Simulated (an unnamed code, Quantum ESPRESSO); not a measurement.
```json
{"subject": "Evanescent states of BeS, zinc blende type, lattice constant set to 5.065 Å", "lattice_ang": [[3.5815, 0.0, 0.0], [0.0, 3.5815, 0.0], [0.0, 0.0, 5.065]], "atoms": [["Be", 0.0, 0.0, 0.0], ["S", 0.5, 0.0, 0.25], ["Be", 0.5, 0.5, 0.5], ["S", 0.0, 0.5, 0.75]], "method": "plane-wave DFT, PBE, SG15 norm-conserving pseudopotentials (and 2 further levels or steps)", "program": "Quantum ESPRESSO 7.5 and the unnamed code", "settings_of_one_run": "cutoff 60 Ry, fixed occupations, nbnd 14, SCF threshold 1.00e-9 Ry, sg15-pbe-1.2 potentials, 8×8×6 k-mesh", "notes": "The structure was built from a prototype and need not be the compound’s stable phase. A semilocal gap is too small, often by a third to a half and by more in narrow-gap crystals, so real barriers decay faster.", "results": {"gap_on_the_scf_mesh": "3.38 eV", "smallest_kappa_at_mid_gap_among_the_four_k_points_at_the_zone_centre": "0.292 Å⁻¹", "peak_of_the_smallest_kappa_in_the_stop_band_at_the_zone_centre": "0.304 Å⁻¹", "energy_of_the_peak_at_the_zone_centre_over_the_highest_filled_level": "2.24 eV", "peak_at_the_zone_centre_by_dft": "0.304 Å⁻¹"}}
```

Measured cost of this study's runs, whether or not they are used above (PBE, BeS, 4 atoms), on shared hosts:

| program | run | k-mesh | cutoff | hardware | runs | wall time |
| --- | --- | --- | --- | --- | --- | --- |
| unnamed code | SCF and transmission | 8×8×6 | 420 eV | 2 threads of Arm Neoverse V1 | 1 | 12 s |

Each time is that of one step. Some steps read the files of earlier runs, which need not all be listed here.

[Logs are printed without paths, hosts, clocks, repeated set-up lines and the standing remarks that a program may print on its own settings, such as how far it seeks lower states.]

[Hosts, paths, dates, database ids (printed as entryN), source tags and the programs' standing remarks are cut or masked in the printed files.]

[Maps of the electrostatic potential energy from the unnamed code leave out the sawtooth potential of an applied field or a dipole correction, so their vacuum need not be flat; planar profiles and work functions include it.]
